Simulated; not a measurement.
## BiBr3 bilayer, AA: dipole of the cell against applied field, fitted and tested on a withheld row

System: BiBr3 bilayer, AA, 12 Br and 4 Bi in the cell. Cell as run: a = 7.153, b = 7.153, c = 27.777 Å, angles 90.0, 90.0, 120.0°, 16 atoms. From the study “BiBr3 bilayer (AA) in a perpendicular field”.

Method: plane-wave DFT, PBE-D3(BJ), built-in PAW; response to a field along the normal, atoms held. The program's warnings: xc potential rough in thin density. Semilocal functionals give gaps that are too small, and excitons are not included. Spin-orbit coupling is left out, which matters for the bands of elements this heavy.

Computed values, one withheld:

```
applied field (V/Å)  dipole of the cell (e·Å)
              -0.05                   -0.1191
                  0                    0.0000
               0.05                    0.1191
                0.1                         ?
                0.2                    0.4764
                0.3                    0.7148
```

Q: Fit the rows given and predict the dipole of the cell at applied field = 0.1 V/Å.

**Law.** In a weak field the induced dipole is proportional to the field, so the points should lie on a straight line whose intercept is the permanent dipole. In symbols, p = c0 + c1 F, with dipole of the cell in e·Å.

**Fit.** Least squares on 5 rows: the means are 0.1 for F and 0.23824 for the value; the sums about the means are Sxx = 0.085 and Sxy = 0.20251. So c1 = Sxy/Sxx = 2.38247 and c0 = 0.23824 − c1 × 0.1 = -7.0588e-6.

| applied field (V/Å) | computed | fit | computed − fit |
| --- | --- | --- | --- |
| -0.05 | -0.1191 | -0.11913 | 0.00003 |
| 0 | 0.0000 | -0.00001 | 0.00001 |
| 0.05 | 0.1191 | 0.11912 | -0.00002 |
| 0.2 | 0.4764 | 0.47649 | -0.00009 |
| 0.3 | 0.7148 | 0.71473 | 0.00007 |

The slope, 2.38 e Å²/V, is the response of the cell; times 14.40 eV Å it is a polarisability volume α of 34.3 Å³. Over the cell's area of 44.3 Å², 4πα/A = 9.73 Å, which in a slab model is d (1 − 1/ε).

**Prediction.** At applied field = 0.1 V/Å the law predicts 0.23824 e·Å. The computed value is 0.2382 e·Å, within one unit of its last digit of the prediction. The row lies between fitted rows, so this is an interpolation. The miss is of the size of the rounding of the printed values.

Measured cost of this study's runs, whether or not they are used above (PBE-D3(BJ), BiBr3, 16 atoms, k-mesh 12×12×1, cutoff 420 eV), all on 4 threads of Arm Neoverse V1, shared host:

| run | runs | wall time |
| --- | --- | --- |
| SCF, bands and DOS | 2 | 3.7 to 3.9 min each |
| SCF and bands | 4 | 3.4 min each |

[Logs are printed without paths, hosts, clocks, repeated set-up lines and the standing remarks that a program may print on its own settings, such as how far it seeks lower states.]

[Hosts, paths, dates, database ids (printed as entryN), source tags and the programs' standing remarks are cut or masked in the printed files.]

[Maps of the electrostatic potential energy from the program leave out the sawtooth potential of an applied field or a dipole correction, so their vacuum need not be flat; planar profiles and work functions include it.]
